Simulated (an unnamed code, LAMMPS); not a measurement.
# Glassy 65SiO2-29K2O-6TiO2 (mol %) (93 atoms): cost and accuracy of settings, part 2 of 3

Aim: see how far forces, energy, pressure and gap of glassy 65SiO2-29K2O-6TiO2 (mol %) (93 atoms) move when the settings change, and what each change costs. A setting counts as converged where the r.m.s. difference of forces stays under 1 % of the r.m.s. force.

unnamed code; Kohn-Sham DFT, PBE, PAW (set soft_2), plane waves.

The cell: 20 Si, 18 K, 2 Ti and 53 O. The quench rate of 50 K/ps far exceeds what a furnace or splat quench reaches. The starting topology of bonds comes from the classical model. Only the Γ point is sampled, in a cell whose shortest periodic width is 11 Å.

So far. Step 4 (Functional BLYP): Forces differ from the reference by 41 meV/Å r.m.s., 3.2 % of their size; the pressure by +1.4 GPa and the gap by -0.037 eV.

## Step 5: Support functions low

The cell is solved in localised support functions.

This step: Kohn-Sham DFT, PBE, PAW (set soft_2), localised support functions (low) (unnamed code).

Contents of input.yaml:

```yaml
crystal:
  lattice:
    - [11.33118, 0.0, 0.0]
    - [0.0, 11.33118, 0.0]
    - [0.0, 0.0, 11.33118]
  atoms:
    [... the 93 atom lines of step 3 ...]
kpoints:
  mp_grid: { grid: [1, 1, 1] }
hamiltonian:
  xc: pbe
scf:
  occupations: { method: fermi_dirac, width: 0.025 }
  eigensolver: { kind: { support_functions: { accuracy: low } } }
  max_iter: 150
output:
  forces: true
  stress: true
  populations: true
  dos:
    method: { smearing: { sigma: 0.15 } }
    de: 0.1
    projected: { site_lists: { K: [K], O: [O], Si: [Si], Ti: [Ti] } }
  eigenvalues: true
```

Run with:

```sh
dft run input.yaml --threads 4 --pin off --max-ram 8192MiB --backend cpu --events-out ev --progress --plain --runs-dir out
```

Numbers of over 12 decimals in the logs are rounded to 6 here.

Log:

```text
Warning: scf.eigensolver.kind.support_functions: disabling space-group detection — the functions' gradient is summed over unrotated k-points, so no spatial operation reduces the k-mesh or symmetrises the density; time reversal is kept, so that k and −k are solved as one point where they differ and the mesh holds both, and exact exchange and, on two spinor components, a DFT+U term hold to it where the run has them: [...]
settings of this run that can trade accuracy for cost: scf.eigensolver.kind.support_functions; scf.eigensolver.kind.support_functions.accuracy: low [...]
[...]
Crystal: 93 atoms, lattice volume = 1454.874 Å³
Basis set: ecut = 420 eV, 28425 PW (Γ), exchange–correlation on 180×180×180 points (8 copies of the dense FFT grid, shifted against one another)
Bands: 351, of which v1, the nominal top of the filled ones, is band 292 counted from 1 (291 counted from 0)
Symmetry: 1 space group operations
k-points: 1
[...]
SCF iter   1: F=—  HF=-75545.766529 eV  |F-HF|=—  |Δ(HF+E_count)|=         —  Δρ=8.13e-2  dr2=1.24e2  ethr=1.00e-1
[...]
SCF iter  11: F=—  HF=-75561.400908 eV  |F-HF|=—  |Δ(HF+E_count)|=   7.91e-3  Δρ=4.26e-5  dr2=4.19e-5  ethr=3.58e-8  κ⁻¹=5.8e-6(r=7)
SCF iter  12: F=-75561.403730 eV  HF=-75561.403733 eV  |F-HF|=2.95e-6  |Δ(HF+E_count)|=   2.83e-3  Δρ=1.83e-5  dr2=1.22e-5  ethr=7.17e-9
SCF 1 converged in 12 iterations: F = -75561.439554 eV  dr2 = 1.22e-5
[...]
output.dos: on the support functions the solved levels are converged up to 5.176 eV from the Fermi level, so that the curves end at 4.340 eV, below the run's highest bands: a larger scf.n_extra_bands or scf.max_iter (beside forces or a stress its default or more) can extend them
SCF converged after 12 iterations
Stability not checked: this state was not tested for a lower state beside it, because the mixer in use, unlike msr1, does not test its closes by its own steps (another_mixer; see scf.mixing.algorithm and scf.lower_state_search)
Free energy (F): -75561.439554 eV
[...]
Internal energy: -75561.439554 eV  (E = F + TS)
E sigma→0 (E₀):  -75561.439554 eV
Fermi energy:    5.628130 eV
[...]
Σ components = -75561.439554   (vs F -75561.439554, Δ=0.00e0)
--- Forces (eV/Å), atoms counted from 1 ---
  atom   1  Si    -1.58671147     2.13737094    -1.44180152
  atom   2  Si    -0.31268327     1.03084836    -0.26387033
  atom   3  Si    -0.39202164    -1.26611289     0.95756175
  atom   4  Si     1.16591382     1.17295348    -0.80780538
[...]
atom  93  O      0.28135838     1.43506070     1.01055449
  max |Σ_I F_I| component: 3.15e-3 eV/Å
--- Stress (GPa, compression-positive) ---
        5.781803      -0.689419      -0.348226
       -0.689420       7.423680      -0.497313
       -0.348225      -0.497313       4.294943
  P = ⅓ Tr σ = 5.8335 GPa (58.335 kbar)
--- Band table (eV) ---
[...]
--- Löwdin populations: 93 sites ---
  site symbol       q [e]
     0     Si      2.4039
     1     Si      2.3511
     2     Si      2.3652
[...]
92      O      6.9944
  spilling = 0.010383 (of n_electrons = 584.000000)
[...]
```

Wall time 2.7 min (4 threads of Arm Neoverse V2, shared host); peak memory 4.3 GiB; 11 min of CPU time.

The program notes that the band table was not solved further than the SCF left it and it switched symmetry off.

Keys that differ from the reference: support_functions.accuracy = "low" and scf.max_iter = 150.

Forces differ from the reference by 0.74 meV/Å r.m.s., 0.058 % of their size, well within a tolerance of 1 %; the energy by -4.3 meV/atom. It took 2.7 min and 12 cycles; the reference's time can't be set against it, since the two runs asked for unlike analyses.

## Step 6: Dispersion D4

Semilocal functionals miss long-range dispersion, so a term for it is added. Such a term doesn't depend on the density, so the levels stay.

This step: Kohn-Sham DFT, PBE+D4, PAW (set soft_2), plane waves (unnamed code).

input.yaml, the sections that differ from step 5:

```yaml
hamiltonian:
  xc: pbe
  dispersion: d4
scf:
  occupations: { method: fermi_dirac, width: 0.025 }
output:
  forces: true
  stress: true
  populations: true
  dos:
    method: { smearing: { sigma: 0.1 } }
    de: 0.1
    projected: { site_lists: { K: [K], O: [O], Si: [Si], Ti: [Ti] } }
  eigenvalues: true
# crystal, kpoints: as in step 5
```

Log:

```text
[...]
Crystal: 93 atoms, lattice volume = 1454.874 Å³
Basis set: ecut = 420 eV, 28425 PW (Γ), exchange–correlation on 160×160×160 points (8 copies of the dense FFT grid, shifted against one another)
Bands: 385, of which v1, the nominal top of the filled ones, is band 292 counted from 1 (291 counted from 0)
Symmetry: 1 space group operations
[...]
k-points: 1
[...]
SCF iter   1: F=—  HF=-75574.060229 eV  |F-HF|=—  |Δ(HF+E_count)|=         —  Δρ=2.48e-3  dr2=1.70e-1  ethr=1.77e-3  ⟨swp⟩=5.0  Hψ=1552  notcnv=0  defer=81
[...]
SCF iter  10: F=—  HF=-75574.037848 eV  |F-HF|=—  |Δ(HF+E_count)|=   2.37e-7  Δρ=4.03e-6  dr2=2.81e-7  ethr=6.16e-10  ⟨swp⟩=2.0  Hψ=590  notcnv=0  defer=87
SCF iter  11: F=-75574.037848 eV  HF=-75574.037848 eV  |F-HF|=3.89e-9  |Δ(HF+E_count)|=   2.02e-8  Δρ=1.75e-6  dr2=5.44e-8  ethr=1.71e-11  ⟨swp⟩=17.0  Hψ=2390  notcnv=0
SCF 1 converged in 11 iterations: F = -75574.037848 eV  dr2 = 5.44e-8
[...]
SCF converged after 11 iterations
Free energy (F): -75574.037848 eV
[...]
Internal energy: -75574.037848 eV  (E = F + TS)
E sigma→0 (E₀):  -75574.037848 eV
Fermi energy:    5.628247 eV
[...]
Σ components = -75574.037848   (vs F -75574.037848, Δ=0.00e0)
--- Forces (eV/Å), atoms counted from 1 ---
  atom   1  Si    -1.63143161     2.12330743    -1.45578045
  atom   2  Si    -0.30885495     0.97409945    -0.23947887
  atom   3  Si    -0.37063198    -1.27768781     0.93010213
  atom   4  Si     1.16745320     1.18066346    -0.84211455
[...]
atom  93  O      0.27643566     1.44514667     1.00320240
  max |Σ_I F_I| component: 5.92e-5 eV/Å
--- Stress (GPa, compression-positive) ---
        4.340304      -0.692893      -0.367769
       -0.692893       6.036127      -0.487783
       -0.367768      -0.487783       2.891140
  P = ⅓ Tr σ = 4.4225 GPa (44.225 kbar)
--- Band table (eV) ---
[...]
--- Löwdin populations: 93 sites ---
  site symbol       q [e]
     0     Si      2.4034
     1     Si      2.3505
     2     Si      2.3646
[...]
92      O      6.9950
  spilling = 0.010352 (of n_electrons = 584.000000)
```

It took 20 s on 4 threads; peak memory 1.9 GiB.

Forces differ from the reference by 16 meV/Å r.m.s., 1.2 % of their size; the pressure by -1.4 GPa.

## Step 7: Functional PBEsol

PBEsol restores the gradient expansion of exchange for slowly varying densities and usually gives shorter bonds in solids than PBE.

This step: Kohn-Sham DFT, PBEsol, PAW (set soft_2), plane waves (unnamed code).

Changes to input.yaml since step 6:

```diff
@@ -10,4 +10,3 @@
 hamiltonian:
-  xc: pbe
-  dispersion: d4
+  xc: pbesol
 scf:
@@ -17,3 +16,3 @@
   stress: true
-  populations: true
+  populations: intrinsic
   dos:
```

Log:

```text
[...]
Crystal: 93 atoms, lattice volume = 1454.874 Å³
Basis set: ecut = 420 eV, 28425 PW (Γ), exchange–correlation on 160×160×160 points (8 copies of the dense FFT grid, shifted against one another)
Bands: 385, of which v1, the nominal top of the filled ones, is band 292 counted from 1 (291 counted from 0)
Symmetry: 1 space group operations
[...]
k-points: 1
[...]
SCF iter   1: F=—  HF=-74484.438724 eV  |F-HF|=—  |Δ(HF+E_count)|=         —  Δρ=1.07e-2  dr2=1.39e0  ethr=1.77e-3  ⟨swp⟩=5.0  Hψ=1551  notcnv=0  defer=81
[...]
SCF iter  12: F=—  HF=-74484.071165 eV  |F-HF|=—  |Δ(HF+E_count)|=   3.80e-7  Δρ=2.95e-6  dr2=1.54e-7  ethr=1.71e-11  ⟨swp⟩=17.0  Hψ=2458  notcnv=0
SCF iter  13: F=-74484.071165 eV  HF=-74484.071165 eV  |F-HF|=2.04e-10  |Δ(HF+E_count)|=   3.04e-8  Δρ=1.36e-6  dr2=3.36e-8  ethr=1.71e-11  ⟨swp⟩=5.0  Hψ=1326  notcnv=0
SCF 1 converged in 13 iterations: F = -74484.071165 eV  dr2 = 3.36e-8
[...]
SCF converged after 13 iterations
Free energy (F): -74484.071165 eV
[...]
Internal energy: -74484.071165 eV  (E = F + TS)
E sigma→0 (E₀):  -74484.071165 eV
Fermi energy:    5.509435 eV
[...]
Σ components = -74484.071165   (vs F -74484.071165, Δ=0.00e0)
--- Forces (eV/Å), atoms counted from 1 ---
  atom   1  Si    -1.56935334     2.14889299    -1.42244062
  atom   2  Si    -0.31625227     1.03167303    -0.23827087
  atom   3  Si    -0.40013359    -1.28130129     0.95200106
  atom   4  Si     1.17108695     1.19691910    -0.83336139
[...]
atom  93  O      0.26707215     1.32161875     0.88541232
  max |Σ_I F_I| component: 1.48e-4 eV/Å
--- Stress (GPa, compression-positive) ---
        3.230620      -0.775513      -0.353111
       -0.775513       4.845142      -0.470582
       -0.353110      -0.470582       1.708977
  P = ⅓ Tr σ = 3.2616 GPa (32.616 kbar)
--- Band table (eV) ---
[...]
--- intrinsic populations: 93 sites ---
  site symbol       q [e]
     0     Si      2.4494
     1     Si      2.3949
     2     Si      2.4082
[...]
92      O      7.1180
  spilling = 0.000000 (of n_electrons = 584.000000)
```

Run time: 22 s. Hardware: 4 threads; peak memory 1.9 GiB.

Forces differ from the reference by 61 meV/Å r.m.s., 4.7 % of their size; the pressure by -2.6 GPa and the gap by +0.023 eV.

## Step 8: Functional RPBE

This functional strengthens the gradient correction of exchange, which tends to weaken binding against PBE.

This step: Kohn-Sham DFT, RPBE, PAW (set soft_2), plane waves (unnamed code).

Changes to input.yaml since step 7:

```diff
@@ -10,3 +10,3 @@
 hamiltonian:
-  xc: pbesol
+  xc: rpbe
 scf:
@@ -16,3 +16,3 @@
   stress: true
-  populations: intrinsic
+  populations: true
   dos:
```

Log:

```text
[...]
Crystal: 93 atoms, lattice volume = 1454.874 Å³
Basis set: ecut = 420 eV, 28425 PW (Γ), exchange–correlation on 160×160×160 points (8 copies of the dense FFT grid, shifted against one another)
Bands: 385, of which v1, the nominal top of the filled ones, is band 292 counted from 1 (291 counted from 0)
Symmetry: 1 space group operations
[...]
k-points: 1
[...]
SCF iter   1: F=—  HF=-75799.662640 eV  |F-HF|=—  |Δ(HF+E_count)|=         —  Δρ=4.68e-3  dr2=4.28e-1  ethr=1.77e-3  ⟨swp⟩=5.0  Hψ=1550  notcnv=0  defer=80
[...]
SCF iter  10: F=—  HF=-75799.595208 eV  |F-HF|=—  |Δ(HF+E_count)|=   6.80e-7  Δρ=6.56e-6  dr2=6.91e-7  ethr=4.00e-10  ⟨swp⟩=2.0  Hψ=592  notcnv=0  defer=85
SCF iter  11: F=-75799.595208 eV  HF=-75799.595208 eV  |F-HF|=1.61e-8  |Δ(HF+E_count)|=   1.07e-7  Δρ=2.20e-6  dr2=7.74e-8  ethr=1.71e-11  ⟨swp⟩=16.0  Hψ=2670  notcnv=0
SCF 1 converged in 11 iterations: F = -75799.595208 eV  dr2 = 7.74e-8
[...]
SCF converged after 11 iterations
Free energy (F): -75799.595208 eV
[...]
Internal energy: -75799.595208 eV  (E = F + TS)
E sigma→0 (E₀):  -75799.595208 eV
Fermi energy:    5.827967 eV
[...]
Σ components = -75799.595208   (vs F -75799.595208, Δ=0.00e0)
--- Forces (eV/Å), atoms counted from 1 ---
  atom   1  Si    -1.61207241     2.14445473    -1.47929590
  atom   2  Si    -0.31267433     1.04158789    -0.28546330
  atom   3  Si    -0.39661322    -1.25282001     0.97514456
  atom   4  Si     1.18620264     1.16774787    -0.81684801
[...]
atom  93  O      0.30146646     1.57544489     1.14311126
  max |Σ_I F_I| component: 1.28e-4 eV/Å
--- Stress (GPa, compression-positive) ---
        8.648587      -0.606016      -0.353886
       -0.606017      10.327821      -0.516893
       -0.353885      -0.516893       7.212173
  P = ⅓ Tr σ = 8.7295 GPa (87.295 kbar)
--- Band table (eV) ---
[...]
--- Löwdin populations: 93 sites ---
  site symbol       q [e]
     0     Si      2.3876
     1     Si      2.3342
     2     Si      2.3481
[...]
92      O      7.0070
  spilling = 0.010233 (of n_electrons = 584.000000)
```

It took 21 s on 4 threads; peak memory 1.9 GiB.

Forces differ from the reference by 64 meV/Å r.m.s., 5.0 % of their size; the pressure by +2.9 GPa and the gap by -0.019 eV.

## Step 9: Cutoff 600 eV

The basis is enlarged, to see how much basis error the reference still holds. It goes from 420 to 600 eV.

This step: Kohn-Sham DFT, PBE, PAW (set soft_2), plane waves (unnamed code).

Changes to input.yaml since step 8:

```diff
@@ -10,3 +10,3 @@
 hamiltonian:
-  xc: rpbe
+  xc: pbe
 scf:
@@ -22 +22,3 @@
   eigenvalues: true
+basis:
+  ecutwfc: "600 eV"
```

Log:

```text
[...]
Crystal: 93 atoms, lattice volume = 1454.874 Å³
Basis set: ecut = 600 eV, 48501 PW (Γ), exchange–correlation on 192×192×192 points (8 copies of the dense FFT grid, shifted against one another)
Bands: 385, of which v1, the nominal top of the filled ones, is band 292 counted from 1 (291 counted from 0)
Symmetry: 1 space group operations
[...]
k-points: 1
[...]
SCF iter   1: F=—  HF=-75561.371448 eV  |F-HF|=—  |Δ(HF+E_count)|=         —  Δρ=2.56e-3  dr2=1.71e-1  ethr=1.77e-3  ⟨swp⟩=5.0  Hψ=1550  notcnv=0  defer=81
[...]
SCF iter  10: F=—  HF=-75561.345355 eV  |F-HF|=—  |Δ(HF+E_count)|=   1.79e-7  Δρ=4.37e-6  dr2=3.22e-7  ethr=6.24e-10  ⟨swp⟩=2.0  Hψ=590  notcnv=0  defer=87
SCF iter  11: F=-75561.345355 eV  HF=-75561.345355 eV  |F-HF|=6.90e-9  |Δ(HF+E_count)|=   2.30e-8  Δρ=1.57e-6  dr2=5.19e-8  ethr=1.71e-11  ⟨swp⟩=17.0  Hψ=2830  notcnv=0
SCF 1 converged in 11 iterations: F = -75561.345355 eV  dr2 = 5.19e-8
[...]
SCF converged after 11 iterations
Free energy (F): -75561.345355 eV
[...]
Internal energy: -75561.345355 eV  (E = F + TS)
E sigma→0 (E₀):  -75561.345355 eV
Fermi energy:    5.628244 eV
[...]
Σ components = -75561.345355   (vs F -75561.345355, Δ=0.00e0)
--- Forces (eV/Å), atoms counted from 1 ---
  atom   1  Si    -1.58610754     2.13648644    -1.44160290
  atom   2  Si    -0.31275653     1.03162558    -0.26370045
  atom   3  Si    -0.39157734    -1.26541237     0.95686847
  atom   4  Si     1.16601416     1.17224620    -0.80804255
[...]
atom  93  O      0.28130634     1.43539035     1.01080627
  max |Σ_I F_I| component: 5.96e-5 eV/Å
--- Stress (GPa, compression-positive) ---
        5.782996      -0.688348      -0.348114
       -0.688349       7.424756      -0.497383
       -0.348113      -0.497382       4.296225
  P = ⅓ Tr σ = 5.8347 GPa (58.347 kbar)
--- Band table (eV) ---
[...]
--- Löwdin populations: 93 sites ---
  site symbol       q [e]
     0     Si      2.4040
     1     Si      2.3512
     2     Si      2.3653
[...]
92      O      6.9943
  spilling = 0.010392 (of n_electrons = 584.000000)
```

Wall time 31 s (4 threads); peak memory 3 GiB; 2 min of CPU time.

Forces differ from the reference by 0.46 meV/Å r.m.s., 0.036 % of their size, well within a tolerance of 1 %; the energy by -3.3 meV/atom. It took 31 s and 11 cycles; the reference's time can't be set against it, since the two runs asked for unlike analyses.

## Step 10: With scf.algorithm = "direct_min"

Changed here: scf.algorithm = "direct_min".

input.yaml, the sections that differ from step 9:

```yaml
scf:
  occupations: { method: fermi_dirac, width: 0.025 }
  algorithm: direct_min
output:
  forces: true
  stress: true
  populations: intrinsic
  dos:
    method: { smearing: { sigma: 0.15 } }
    de: 0.1
    projected: { site_lists: { K: [K], O: [O], Si: [Si], Ti: [Ti] } }
  eigenvalues: true
# crystal, kpoints, hamiltonian: as in step 9
# basis: removed
```

Log:

```text
[...]
Crystal: 93 atoms, lattice volume = 1454.874 Å³
Basis set: ecut = 420 eV, 28425 PW (Γ), exchange–correlation on 160×160×160 points (8 copies of the dense FFT grid, shifted against one another)
Bands: 385, of which v1, the nominal top of the filled ones, is band 292 counted from 1 (291 counted from 0)
Symmetry: 1 space group operations
[...]
k-points: 1
[...]
SCF iter   1: F=—  HF=-75561.041113 eV  |F-HF|=—  |Δ(HF+E_count)|=         —  Δρ=2.48e-3  dr2=1.74e-1  ethr=1.77e-3  ⟨swp⟩=15.0  Hψ=2268  notcnv=0
[...]
SCF iter   8: F=—  HF=-75561.038553 eV  |F-HF|=—  |Δ(HF+E_count)|=   7.23e-7  Δρ=1.95e-6  dr2=6.10e-8  ethr=5.42e-10  ⟨swp⟩=5.0  Hψ=700  notcnv=0  defer=3
SCF iter   9: F=-75561.038553 eV  HF=-75561.038553 eV  |F-HF|=2.14e-9  |Δ(HF+E_count)|=   3.54e-9  Δρ=4.65e-7  dr2=2.45e-9  ethr=1.04e-11  ⟨swp⟩=6.0  Hψ=858  notcnv=0  defer=1
SCF 1 converged in 9 iterations: F = -75561.038553 eV  dr2 = 2.45e-9
  Residual-converged pass: ⟨swp⟩=2.0  Hψ=660  notcnv=0  max |occ|·‖R‖ = 5.5e-6 eV (tolerance 6.7e-6 eV)  dr2=2.70e-9  dr2_onsite=2.01e-10  max |Δocc| = 5.1e-19
[...]
SCF converged after 9 iterations
[...]
Free energy (F): -75561.038553 eV
[...]
Internal energy: -75561.038553 eV  (E = F + TS)
E sigma→0 (E₀):  -75561.038553 eV
Fermi energy:    5.628255 eV
[...]
Σ components = -75561.038553   (vs F -75561.038553, Δ=0.00e0)
--- Forces (eV/Å), atoms counted from 1 ---
  atom   1  Si    -1.58638843     2.13633014    -1.44121091
  atom   2  Si    -0.31275157     1.03166415    -0.26330241
  atom   3  Si    -0.39164458    -1.26569168     0.95691034
  atom   4  Si     1.16602236     1.17277814    -0.80800515
[...]
atom  93  O      0.28159124     1.43509285     1.01080349
  max |Σ_I F_I| component: 2.51e-5 eV/Å
--- Stress (GPa, compression-positive) ---
        5.779616      -0.688187      -0.348841
       -0.688188       7.422175      -0.496650
       -0.348840      -0.496650       4.293063
  P = ⅓ Tr σ = 5.8316 GPa (58.316 kbar)
--- Band table (eV) ---
[...]
--- intrinsic populations: 93 sites ---
  site symbol       q [e]
     0     Si      2.4231
     1     Si      2.3680
     2     Si      2.3818
[...]
92      O      7.1286
  spilling = -0.000000 (of n_electrons = 584.000000)
```

The job ended after 84 s (4 threads; peak memory 2.2 GiB).

Forces differ from the reference by 0.012 meV/Å r.m.s., 9.0e-4 % of their size, well within a tolerance of 1 %. It took 84 s and 9 cycles; the reference's time can't be set against it, since the two runs asked for unlike analyses.

## Step 11: What each setting buys

Differences are against the plane-wave reference (Kohn-Sham DFT, PBE, PAW (set soft_2), plane waves), whose r.m.s. force component is 1.29 eV/Å. Energies are set beside the reference only for runs with its functional, potentials and electron count. The program adds a Pulay correction for the finite basis to its stress, so pressure follows the cutoff otherwise than in a code without one. Times are for 4 threads of Arm Neoverse V2, shared host. The reference's time includes ELF and grids, which some other runs skip.

| run | Δ force, r.m.s. (meV/Å) | share of r.m.s. force (%) | Δ energy (meV/atom) | Δ pressure (GPa) | Δ gap (eV) | cycles | time | host memory (GiB) |
| --- | --- | --- | --- | --- | --- | --- | --- | --- |
| reference | - | - | - | - | - | 11 | 22 s | 1.9 |
| functional BLYP | 41.0 | 3.19 | - | 1.37 | -0.0369 | 12 | 21 s | 1.9 |
| support functions low | 0.741 | 0.0576 | -4.31 | 0.0019 | -6.0e-4 | 12 | 2.7 min | 4.3 |
| dispersion D4 | 15.6 | 1.21 | - | -1.41 | 0 | 11 | 20 s | 1.9 |
| functional PBEsol | 60.8 | 4.72 | - | -2.57 | 0.0228 | 13 | 22 s | 1.9 |
| functional RPBE | 64.5 | 5.01 | - | 2.90 | -0.0193 | 11 | 21 s | 1.9 |
| cutoff 600 eV | 0.459 | 0.0357 | -3.30 | 0.003 | 1.0e-4 | 11 | 31 s | 3.0 |
| scf.algorithm = "direct_min" | 0.012 | 9.0e-4 | 0 | 0 | -1.0e-4 | 9 | 84 s | 2.2 |

(Continued in part 3 of 3.)

[Logs are printed without paths, hosts, clocks, repeated set-up lines and the standing remarks that a program may print on its own settings, such as how far it seeks lower states.]

[Hosts, paths, dates, database ids (printed as entryN), source tags and the programs' standing remarks are cut or masked in the printed files.]
